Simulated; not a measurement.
## The 1T-BiSBr monolayer under a gate

Aim: charge, voltage and capacitance of the 1T-BiSBr monolayer in a field-effect set-up.

Method: plane-wave DFT, PBE-D3(BJ), built-in PAW.

### Step 1. Set-up

The cell holds 3 atoms: 1 Br, 1 Bi and 1 S. Cell: a = 4.156 Å, b = 4.156 Å, c = 36.800 Å, α = 90.0°, β = 90.0°, γ = 120.0°. Vacuum lies along c.

### Step 2. Relaxing the slab

The starting cell is a guess, so the in-plane lattice and the atoms are relaxed first, with the slab cut off from its images along the normal.

input.yaml

```yaml
crystal:
  lattice:
    - [4.15625, 0.0, 0.0]
    - [-2.078125, 3.5994180845, 0.0]
    - [0.0, 0.0, 36.8000743248]
  atoms:
    - { symbol: Br, position: [0.6666666667, 0.3333333333, 0.4605968958] }
    - { symbol: Bi, position: [0.0, 0.0, 0.5052766157] }
    - { symbol: S, position: [0.3333333333, 0.6666666667, 0.5394031042] }
  periodic: [true, true, false]
kpoints:
  mp_grid: { grid: [12, 12, 1] }
hamiltonian:
  xc: pbe
  dispersion: d3bj
scf:
  occupations: { method: fermi_dirac, width: 0.05 }
  convergence: { dr2_threshold: 1.0e-09 }
relax:
  f_tol: 0.004
  max_steps: 90
  cell: {}
output:
  write_potential: true
  write_density: true
  volumetric_format: npy
```

Command:

```
$ dft run input.yaml --threads 4 --pin off --max-ram 6144MiB --backend cpu --events-out ev --progress --plain --runs-dir out
```

Numbers of over 12 decimals in the logs are rounded to 6 here.

The program printed:

```text
Warning: relax.cell: scf.convergence.dr2_threshold = 1e-9 eV is looser than the 1.8027555014e-10 eV advised for a relaxation that steers and ends on the stress (1e-10 eV for each atom of the cell: 3, times the square of relax.cell.stress_2d_tol = 0.05 N/m over 12.9 Å (the atoms' height at the walk's start and 5 Å past either face), 3.876e-2 GPa, over a crystal's default 0.05). What an SCF threshold leaves in a stress goes as its square root, and in the free energy as the threshold itself, and one threshold admits the most on a small cell: [figures from the program's tests cut] Set scf.convergence.dr2_threshold to 1.8027555014e-10 eV or tighter. [rest of the remark cut]
Engine: dft, aarch64-unknown-linux-gnu
Pseudopotentials: kind: paw
Pseudopotential: Br, paw, valence charge 7, recommended cutoff 420 eV (normal), Br.paw
Pseudopotential: Bi, paw, valence charge 15, recommended cutoff 420 eV (normal), Bi.paw
Pseudopotential: S, paw, valence charge 6, recommended cutoff 420 eV (normal), S.paw
Functional definition: PBE
  parameter kappa = 0.804
  parameter beta = 0.066725
  exchange = pbe_x(kappa = kappa, mu = beta*pi^2/3)
  correlation = pbe_c(beta = beta)
Crystal: 3 atoms, lattice volume = 550.532 Å³
Basis set: ecut = 420 eV, 10629 PW (Γ), exchange–correlation on 60×60×500 points (8 copies of the dense FFT grid, shifted against one another)
Bands: 18, of which v1, the nominal top of the filled ones, is band 14 counted from 1 (13 counted from 0)
Symmetry: 6 space group operations
Space group: P3m1 (ITA 156), of the structure as read, at distance tolerance 8.2e-5 Å
k-points: 19 of 144 (time reversal used)
Non-local potential: Br, projectors of the file, l = 0: 2, l = 1: 2, l = 2: 2
Non-local potential: Bi, projectors of the file, l = 0: 2, l = 1: 2, l = 2: 2, l = 3: 2
Non-local potential: S, projectors of the file, l = 0: 2, l = 1: 2, l = 2: 2
PAW form: soft (Blöchl's): semilocal exchange-correlation on the pseudo side does not see the compensation charge
PAW one-centre angular grid: Br, 110 points (default); XC on 64 Gauss nodes
PAW one-centre angular grid: Bi, 590 points (default); XC on 64 Gauss nodes
PAW one-centre angular grid: S, 110 points (default); XC on 64 Gauss nodes
Initial density: superposition of atomic densities (neutral atoms: chi_scale 0, normalization atom), corrected by the library's trained network
Initial wavefunctions: pseudopotential atomic-orbital guess
Functional: x = pbe(κ = 0.804, μ = 0.219515), c = pbe(β = 0.066725)
SCF iter   1: F=—  HF=-16083.832707 eV  |F-HF|=—  |Δ(HF+E_count)|=         —  Δρ=4.55e-4  dr2=1.54e-2  ethr=1.77e-3  ⟨swp⟩=16.2  Hψ=3431  notcnv=0
preconditioner: auto → Resta (q_TF=auto, 1.661 Å⁻¹)  ε∞=1.5  [insulator: Δε(μ)=1.409 eV  Ē_g=9.800 eV  σ=0.050 eV  W_gap=1.00  n_scr=18 (ndim 8)  ℏωp=6.7 eV  f_vac=0.814  D(μ)=0.00/eV (n_scr^D=0)  ε∞_Penn≈1.5  vacuum switching on, ρ_ref=7.0e-3 e/Å³]
SCF iter   2: F=—  HF=-16083.837517 eV  |F-HF|=—  |Δ(HF+E_count)|=   4.81e-3  Δρ=1.09e-3  dr2=4.82e-2  ethr=5.49e-5  ⟨swp⟩=4.5  Hψ=1037  notcnv=0
SCF iter   3: F=—  HF=-16083.832188 eV  |F-HF|=—  |Δ(HF+E_count)|=   5.33e-3  Δρ=1.96e-4  dr2=1.20e-3  ethr=5.49e-5  ⟨swp⟩=3.4  Hψ=609  notcnv=0
SCF iter   4: F=—  HF=-16083.832459 eV  |F-HF|=—  |Δ(HF+E_count)|=   2.72e-4  Δρ=8.32e-5  dr2=4.29e-5  ethr=4.27e-6  ⟨swp⟩=2.5  Hψ=649  notcnv=0
SCF iter   5: F=—  HF=-16083.832545 eV  |F-HF|=—  |Δ(HF+E_count)|=   8.54e-5  Δρ=2.26e-5  dr2=3.71e-6  ethr=1.53e-7  ⟨swp⟩=3.6  Hψ=831  notcnv=0
SCF iter   6: F=—  HF=-16083.832556 eV  |F-HF|=—  |Δ(HF+E_count)|=   1.11e-5  Δρ=5.63e-6  dr2=2.01e-7  ethr=1.32e-8  ⟨swp⟩=3.2  Hψ=754  notcnv=0
SCF iter   7: F=—  HF=-16083.832363 eV  |F-HF|=—  |Δ(HF+E_count)|=   1.92e-4  Δρ=1.11e-6  dr2=6.18e-9  ethr=7.18e-10  ⟨swp⟩=3.1  Hψ=714  notcnv=0
SCF iter   8: F=—  HF=-16083.832363 eV  |F-HF|=—  |Δ(HF+E_count)|=   5.96e-8  Δρ=3.32e-7  dr2=1.77e-9  ethr=3.57e-12  ⟨swp⟩=13.4  Hψ=3045  notcnv=0
SCF iter   9: F=-16083.832363 eV  HF=-16083.832363 eV  |F-HF|=6.73e-11  |Δ(HF+E_count)|=  5.95e-10  Δρ=9.53e-8  dr2=8.23e-11  ethr=3.57e-12  ⟨swp⟩=10.6  Hψ=2392  notcnv=0
SCF 1 converged in 9 iterations: F = -16083.832363 eV  dr2 = 8.23e-11
  greatest PAW one-centre occupation: 0.990 electrons in one spin orbital (limit 2), on the Bi atom at site 1 (counted from 0), in its partial waves of l = 2
relax step   1: F+E_penalty+E_count = -16083.83236348 eV  Δ(F+E_penalty+E_count) = +0.000e0 eV  max|allowed force component| = 1.431e0 eV/Å  Δτ_max = 0.0000 Å  P = +1.806 N/m  Ω = 550.532 Å³  fix = [c, alpha, beta]  reactions: c +0.000 N/m  (9 SCF iters, accepted)
Crystal: 3 atoms, lattice volume = 552.175 Å³
Basis set: ecut = 420 eV, 10665 PW (Γ), exchange–correlation on 60×60×500 points (8 copies of the dense FFT grid, shifted against one another)
Initial density: handed on by an earlier stage of this run
Initial wavefunctions: those handed on with the density
iter 1 solved again at ethr=8.54e-4 eV; its pass at ethr=3.10e-3 eV (dr2=2.39e-1 eV) is discarded
SCF iter   1: F=—  HF=-16084.090131 eV  |F-HF|=—  |Δ(HF+E_count)|=         —  Δρ=2.46e-3  dr2=2.58e-1  ethr=8.54e-4  ⟨swp⟩=1.9  Hψ=2722  notcnv=0
eigensolver tolerance schedule calibrated: the retry pair's looser diagonalisation under-reported the residual by θ = 0.07 (0.13/decade); ethr = c·dr2/N_el runs at the constant in force after the calibration composes with the one it found (an armed cap, an earlier calibration), c = 6.0e-2
preconditioner: auto → Resta (q_TF=auto, 1.660 Å⁻¹)  ε∞=1.5  [insulator: Δε(μ)=1.562 eV  Ē_g=9.433 eV  σ=0.050 eV  W_gap=1.00  n_scr=18 (ndim 8)  ℏωp=6.7 eV  f_vac=0.805  D(μ)=0.00/eV (n_scr^D=0)  ε∞_Penn≈1.5  vacuum switching on, ρ_ref=6.5e-3 e/Å³]
SCF iter   2: F=—  HF=-16084.156219 eV  |F-HF|=—  |Δ(HF+E_count)|=   6.61e-2  Δρ=4.69e-3  dr2=9.98e-1  ethr=5.53e-4  ⟨swp⟩=6.5  Hψ=1193  notcnv=0  recentre
SCF iter   3: F=—  HF=-16084.056195 eV  |F-HF|=—  |Δ(HF+E_count)|=   1.00e-1  Δρ=1.19e-3  dr2=3.41e-2  ethr=5.53e-4  ⟨swp⟩=6.7  Hψ=1098  notcnv=0
SCF iter   4: F=—  HF=-16084.051153 eV  |F-HF|=—  |Δ(HF+E_count)|=   5.04e-3  Δρ=4.12e-4  dr2=9.09e-4  ethr=7.31e-5  ⟨swp⟩=3.9  Hψ=651  notcnv=0  defer=1
SCF iter   5: F=—  HF=-16084.051182 eV  |F-HF|=—  |Δ(HF+E_count)|=   2.88e-5  Δρ=9.21e-5  dr2=3.44e-5  ethr=1.95e-6  ⟨swp⟩=3.2  Hψ=748  notcnv=0
SCF iter   6: F=—  HF=-16084.051182 eV  |F-HF|=—  |Δ(HF+E_count)|=   7.00e-7  Δρ=4.22e-5  dr2=6.69e-6  ethr=7.38e-8  ⟨swp⟩=3.4  Hψ=722  notcnv=0
SCF iter   7: F=—  HF=-16084.051180 eV  |F-HF|=—  |Δ(HF+E_count)|=   1.77e-6  Δρ=5.14e-6  dr2=2.26e-7  ethr=1.44e-8  ⟨swp⟩=2.5  Hψ=567  notcnv=0
[...]
iter 1 solved again at ethr=1.77e-5 eV; its pass at ethr=3.10e-3 eV (dr2=4.95e-3 eV) is discarded
SCF iter   1: F=—  HF=-16084.074992 eV  |F-HF|=—  |Δ(HF+E_count)|=         —  Δρ=6.72e-4  dr2=4.94e-3  ethr=1.77e-5  ⟨swp⟩=3.8  Hψ=3238  notcnv=0
preconditioner: auto → Resta (q_TF=auto, 1.667 Å⁻¹)  ε∞=1.5  [insulator: Δε(μ)=1.775 eV  Ē_g=9.384 eV  σ=0.050 eV  W_gap=1.00  n_scr=18 (ndim 8)  ℏωp=6.8 eV  f_vac=0.803  D(μ)=0.00/eV (n_scr^D=0)  ε∞_Penn≈1.5  vacuum switching on, ρ_ref=6.4e-3 e/Å³]
SCF iter   2: F=—  HF=-16084.073947 eV  |F-HF|=—  |Δ(HF+E_count)|=   1.04e-3  Δρ=3.51e-4  dr2=1.86e-3  ethr=1.76e-5  ⟨swp⟩=2.1  Hψ=434  notcnv=0
SCF iter   3: F=—  HF=-16084.074162 eV  |F-HF|=—  |Δ(HF+E_count)|=   2.15e-4  Δρ=3.24e-4  dr2=4.55e-3  ethr=6.66e-6  ⟨swp⟩=3.4  Hψ=596  notcnv=0  recentre
SCF iter   4: F=—  HF=-16084.073706 eV  |F-HF|=—  |Δ(HF+E_count)|=   4.56e-4  Δρ=1.26e-4  dr2=2.80e-4  ethr=6.66e-6  ⟨swp⟩=2.1  Hψ=394  notcnv=0
SCF iter   5: F=—  HF=-16084.073688 eV  |F-HF|=—  |Δ(HF+E_count)|=   1.77e-5  Δρ=4.57e-5  dr2=8.38e-6  ethr=1.00e-6  ⟨swp⟩=2.3  Hψ=502  notcnv=0
SCF iter   6: F=—  HF=-16084.073691 eV  |F-HF|=—  |Δ(HF+E_count)|=   3.07e-6  Δρ=1.28e-5  dr2=1.57e-6  ethr=2.99e-8  ⟨swp⟩=3.5  Hψ=754  notcnv=0
SCF iter   7: F=—  HF=-16084.073506 eV  |F-HF|=—  |Δ(HF+E_count)|=   1.85e-4  Δρ=3.18e-6  dr2=4.81e-8  ethr=5.62e-9  ⟨swp⟩=2.6  Hψ=570  notcnv=0
SCF iter   8: F=—  HF=-16084.073506 eV  |F-HF|=—  |Δ(HF+E_count)|=   3.72e-8  Δρ=8.08e-7  dr2=3.47e-9  ethr=1.72e-10  ⟨swp⟩=2.9  Hψ=721  notcnv=0
SCF iter   9: F=-16084.073506 eV  HF=-16084.073506 eV  |F-HF|=1.56e-10  |Δ(HF+E_count)|=   2.45e-9  Δρ=2.22e-7  dr2=2.78e-10  ethr=3.57e-12  ⟨swp⟩=12.5  Hψ=2845  notcnv=0
SCF 3 converged in 9 iterations: F = -16084.073506 eV  dr2 = 2.78e-10
relax step   3: F+E_penalty+E_count = -16084.07350649 eV  Δ(F+E_penalty+E_count) = -2.251e-2 eV  max|allowed force component| = 6.140e-2 eV/Å  Δτ_max = 0.0514 Å  P = -0.753 N/m  Ω = 538.737 Å³  energy of the carried Pulay correction = +2.510e-4 eV  fix = [c, alpha, beta]  reactions: c -0.000 N/m  (9 SCF iters, accepted)
[...]
relax step   4: F+E_penalty+E_count = -16084.08342106 eV  Δ(F+E_penalty+E_count) = -9.915e-3 eV  max|allowed force component| = 4.356e-2 eV/Å  Δτ_max = 0.0351 Å  P = -0.123 N/m  Ω = 522.831 Å³  energy of the carried Pulay correction = +5.982e-4 eV  fix = [c, alpha, beta]  reactions: c -0.000 N/m  (10 SCF iters, accepted)
[...]
relax step   5: F+E_penalty+E_count = -16084.08372646 eV  Δ(F+E_penalty+E_count) = -3.054e-4 eV  max|allowed force component| = 8.011e-3 eV/Å  Δτ_max = 0.0051 Å  P = -0.013 N/m  Ω = 522.314 Å³  energy of the carried Pulay correction = +6.097e-4 eV  fix = [c, alpha, beta]  reactions: c -0.000 N/m  (7 SCF iters, accepted)
[...]
relax step   6: F+E_penalty+E_count = -16084.08373404 eV  Δ(F+E_penalty+E_count) = -7.581e-6 eV  max|allowed force component| = 4.674e-5 eV/Å  Δτ_max = 0.0011 Å  P = +0.000 N/m  Ω = 522.284 Å³  energy of the carried Pulay correction = +6.104e-4 eV  fix = [c, alpha, beta]  reactions: c +0.000 N/m  (6 SCF iters, accepted)
Initial wavefunctions: pseudopotential atomic-orbital guess (no wavefunctions were taken with the density)
iter 1 solved again at ethr=1.88e-6 eV; its pass at ethr=3.10e-3 eV (dr2=5.26e-4 eV) is discarded
SCF iter   1: F=—  HF=-16084.083172 eV  |F-HF|=—  |Δ(HF+E_count)|=         —  Δρ=2.18e-5  dr2=4.43e-7  ethr=1.88e-6  ⟨swp⟩=5.2  Hψ=4753  notcnv=0
eigensolver tolerance schedule: the retry pair's looser diagonalisation over-reported the residual by 1186.26 of it (diagonalisation noise at 2.56 of the residual, at the tolerance the schedule requests for it); recorded, not acted on — ethr = c·dr2/N_el stays at c = 1.0e-1
preconditioner: auto → Resta (q_TF=auto, 1.675 Å⁻¹)  ε∞=1.5  [insulator: Δε(μ)=1.866 eV  Ē_g=9.440 eV  σ=0.050 eV  W_gap=1.00  n_scr=18 (ndim 8)  ℏωp=6.9 eV  f_vac=0.801  D(μ)=0.00/eV (n_scr^D=0)  ε∞_Penn≈1.5  vacuum switching on, ρ_ref=6.5e-3 e/Å³]
SCF iter   2: F=—  HF=-16084.083132 eV  |F-HF|=—  |Δ(HF+E_count)|=   4.00e-5  Δρ=1.09e-5  dr2=1.36e-7  ethr=1.58e-9  ⟨swp⟩=4.9  Hψ=1144  notcnv=0
SCF iter   3: F=—  HF=-16084.083133 eV  |F-HF|=—  |Δ(HF+E_count)|=   2.86e-7  Δρ=5.29e-6  dr2=1.24e-6  ethr=4.85e-10  ⟨swp⟩=2.5  Hψ=636  notcnv=0  recentre
SCF iter   4: F=—  HF=-16084.083133 eV  |F-HF|=—  |Δ(HF+E_count)|=   1.21e-7  Δρ=1.55e-6  dr2=8.77e-9  ethr=4.85e-10  ⟨swp⟩=3.7  Hψ=720  notcnv=0
SCF iter   5: F=-16084.083133 eV  HF=-16084.083133 eV  |F-HF|=4.53e-10  |Δ(HF+E_count)|=   2.40e-9  Δρ=6.21e-7  dr2=6.57e-10  ethr=3.57e-12  ⟨swp⟩=13.9  Hψ=3466  notcnv=0
SCF 7 converged in 5 iterations: F = -16084.083133 eV  dr2 = 6.57e-10
relax step   7: F+E_penalty+E_count = -16084.08313255 eV  Δ(F+E_penalty+E_count) = +6.015e-4 eV  max|allowed force component| = 1.673e-4 eV/Å  Δτ_max = 0.0000 Å  P = -0.000 N/m  Ω = 522.284 Å³  fix = [c, alpha, beta]  reactions: c -0.000 N/m  stress off target by 3.52e-5 N/m on what of the cell is left free  SCF on the basis re-selected at this cell (its energy is not comparable with the rows above)  (5 SCF iters)
basis re-selected at this cell: Δ(F+E_penalty+E_count) = +6.015e-4 eV, ΔP = -0.000 N/m vs the last step (what re-selecting the basis moved, of the pressure what is left beyond the Pulay correction that the steps carried, after the strain that the cell walked since its last selection, with what the two solves' SCF thresholds leave and, on support functions, any second-order correction that the steps lacked; it is no m [...]
SCF converged after 5 iterations
Free energy (F): -16084.083133 eV
Harris-Foulkes:  -16084.083133 eV  (|F-HF|=4.53e-10)
Internal energy: -16084.083133 eV  (E = F + TS)
E sigma→0 (E₀):  -16084.083133 eV
Fermi energy:    -5.594543 eV
--- Per-component energies (eV) ---
  E_band       = -499.700076
  E_kinetic    = 539.123175
  E_local      = -40523.025782  (includes V_loc(G=0)·N_el)
  E_nonlocal   = 661.372556
  E_hartree    = 19729.787047
  E_xc         = -512.722076
  E_vxc        = -334.640216  (∫ρ·V_xc dr)
  E_paw        = -13509.412038  (= ΣΔE_a)
  E_vpaw       = -302.102756  (= ΣTr[D̂ρ^β])
  E_aug_tail   = -0.000417  (compensation charges beyond the density's cutoff)
  E_ewald      = 17531.461173
  E_disp       = -0.666771  (pairwise vdW)
  E_smearing   = -0.000000  (= −TS)
  E_closure    = 0.000000  (closes the sum)
  Σ components = -16084.083133   (vs F -16084.083133, Δ=0.00e0)
--- Forces (eV/Å), atoms counted from 1 ---
  atom   1  Br    -0.00000000     0.00000000    -0.00006113
  atom   2  Bi    -0.00000000     0.00000000    -0.00010609
  atom   3  S      0.00000000    -0.00000000     0.00016740
  max |Σ_I F_I| component: 1.74e-7 eV/Å
--- 2D stress c σ (N/m, compression-positive) ---
       -0.000035       0.000000      -0.000000
        0.000000      -0.000035      -0.000000
       -0.000000      -0.000000      -0.000000
  P = ½ c Tr σ = -0.0000 N/m
--- Band table (eV; the first three rows and the last of 19) ---
  k-point 0: bands = [... 10 lower, -7.9002, -7.4893, -7.4893, -6.9788, -4.7403, -3.4238, -3.4238, -0.5413]
  k-point 1: bands = [... 10 lower, -8.0320, -7.7027, -7.4724, -6.7603, -4.4781, -3.4875, -3.3174, -0.3991]
  k-point 2: bands = [... 10 lower, -8.3158, -7.8740, -7.4818, -6.6114, -4.1444, -3.2905, -3.0614, -0.2110]
  k-point 18: bands = [... 10 lower, -9.6975, -8.0272, -7.8211, -6.9200, -2.9481, -2.6253, -2.1072, 1.3464]
--- Relaxed structure (6 steps of the walk, 6 accepted, 1 SCFs on fresh bases) ---
  F+E_penalty+E_count = -16084.08313255 eV   max|allowed force component| = 1.673e-4 eV/Å   (the final SCF, on the basis selected at the relaxed cell)
  cell:  # Å, volume = 522.2840 Å³
    - [4.048216, -7.996114202662722e-18, 0]
    - [-2.024108, 3.505858, 0]
    - [0, 0, 36.8000743248]
  atoms:
    - { symbol: Br, position: [0.666667, 0.333333, 0.453240] }
    - { symbol: Bi, position: [0, 0, 0.506740] }
    - { symbol: S, position: [0.333333, 0.666667, 0.545297] }
```

Wall time 31 s (4 threads of Arm Neoverse V2, shared host); peak memory 0.9 GiB; 2 min of CPU time.

The steps of the relaxation:

| step | energy less that of the first step (eV) | largest force component (eV/Å) | volume (Å³) |
| --- | --- | --- | --- |
| 1 | 0.0000 | 1.4307 | 550.53 |
| 2 | -0.2186 | 0.0963 | 552.18 |
| 3 | -0.2411 | 0.0614 | 538.74 |
| 4 | -0.2511 | 0.0436 | 522.83 |
| 5 | -0.2514 | 0.0080 | 522.31 |
| 6 | -0.2514 | 0.0000 | 522.28 |
| 7* | -0.2508 | 0.0002 | 522.28 |

Relaxation steps marked * repeat the geometry before them on a plane-wave basis chosen anew for their cell, so energy and pressure can jump there.

Forces are held to the 6 operations that the run works with; a distortion that breaks them can't arise in this run.

| cell as run | before | after | change |
| --- | --- | --- | --- |
| a (Å) | 4.156 | 4.048 | -2.6 % |
| b (Å) | 4.156 | 4.048 | -2.6 % |

The atoms that moved most (Å, along periodic axes as changes of fractional coordinates times the final cell, across vacuum about the mean position):

| atom | dx | dy | dz | length |
| --- | --- | --- | --- | --- |
| Br1 | 0.000 | 0.000 | -0.271 | 0.271 |
| S3 | 0.000 | 0.000 | 0.217 | 0.217 |
| Bi2 | 0.000 | 0.000 | 0.054 | 0.054 |

The relaxed structure:

```xyz
3
Lattice="4.0482 0.0000 0.0000 -2.0241 3.5059 0.0000 0.0000 0.0000 36.8001" Properties=species:S:1:pos:R:3
Br    2.0241    1.1686   16.6793
Bi    0.0000    0.0000   18.6481
S     0.0000    2.3372   20.0670
```

Numbers from this step:

```
gap on the k-mesh : 1.866 eV
```

The lattice constant a goes from 4.156 to 4.048 Å.

(Part 1 of 3 ends here.)

[Logs are printed without paths, hosts, clocks, repeated set-up lines and the standing remarks that a program may print on its own settings, such as how far it seeks lower states.]

[Hosts, paths, dates, database ids (printed as entryN), source tags and the programs' standing remarks are cut or masked in the printed files.]

[Maps of the electrostatic potential energy from the program leave out the sawtooth potential of an applied field or a dipole correction, so their vacuum need not be flat; planar profiles and work functions include it.]
